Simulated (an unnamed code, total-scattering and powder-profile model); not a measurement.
## SrTi2Ni2: G(r) from the structure

Space group I4/mmm (no. 139), a = 4.4117 Å, c = 9.8943 Å.

```
site  atom    x    y       z
  2a    Sr    0    0       0
  4d    Ni  1/2    0     1/4
  4e    Ti  1/2  1/2  0.1547
```

A made-up structure: cell and coordinates come from a PBEsol relaxation of a made-up starting structure.

G(r) = 4πr[ρ(r) − ρ₀] is calculated in real space: each pair gives a Gaussian of variance (Ui + Uj)(1 − δ₂/r² + Qbroad²r²) and weight bi bj/⟨b⟩², damped by exp(−(Qdamp r)²/2) and cut at Qmax. Settings: X-ray weights (bi = Z), Uiso Sr 0.0122, Ni 0.0127, Ti 0.0137 Å², Qmax 30 Å⁻¹, Qdamp 0.03 Å⁻¹, Qbroad 0 Å⁻¹, δ₂ 0 Å², r up to 20.0 Å.

Q: Where are the maxima of G(r), and which pairs make the first ones?

| maximum (Å) | G (Å⁻²) | heaviest pairs near it |
| --- | --- | --- |
| 2.39 | 1.1 | Ni–Ti 2.399 Å, 4 per Ni on average |
| 3.36 | 4.2 | Sr–Ni 3.314 Å, 8 per Sr on average; Sr–Ti 3.416 to 3.475 Å, 10 per Sr on average |

Weights bi bj/⟨b⟩² an atom pair: Sr–Sr 1.90, Sr–Ni 1.40, Sr–Ti 1.10, Ni–Ni 1.03, Ni–Ti 0.81, Ti–Ti 0.64.

Further pairs under 3.3 Å, not among the heaviest above: Ti–Ti 3.062 Å, 1 per Ti; Ni–Ni 3.120 Å, 4 per Ni.

Maxima of clear prominence from the shortest distance on, r in Å (G in Å⁻²): 2.39 (1.1), 3.36 (4.2), 4.46 (0.5), 5.01 (-0.2), 5.56 (2.8), 6.32 (0.8), 7.09 (2.2), 7.80 (0.7), 8.90 (2.7), 9.92 (0.4), 10.94 (3.4), 11.82 (2.1), 13.34 (2.4), 14.00 (5.2), 14.79 (-0.2), 15.37 (0.8), 16.43 (4.4), 17.21 (0.3), 17.68 (1.0), 18.74 (2.1), 19.34 (2.2).

The run (unnamed code, cell relaxation, PBEsol, spin-polarised, SrTi2Ni2, 5 atoms, k-mesh 9×9×9, cutoff 420 eV) took 3.3 min on 4 threads of Arm Neoverse N1, shared host.

[Logs are printed without paths, hosts, clocks, repeated set-up lines and the standing remarks that a program may print on its own settings, such as how far it seeks lower states.]

[A formula made up here can match a known compound.]
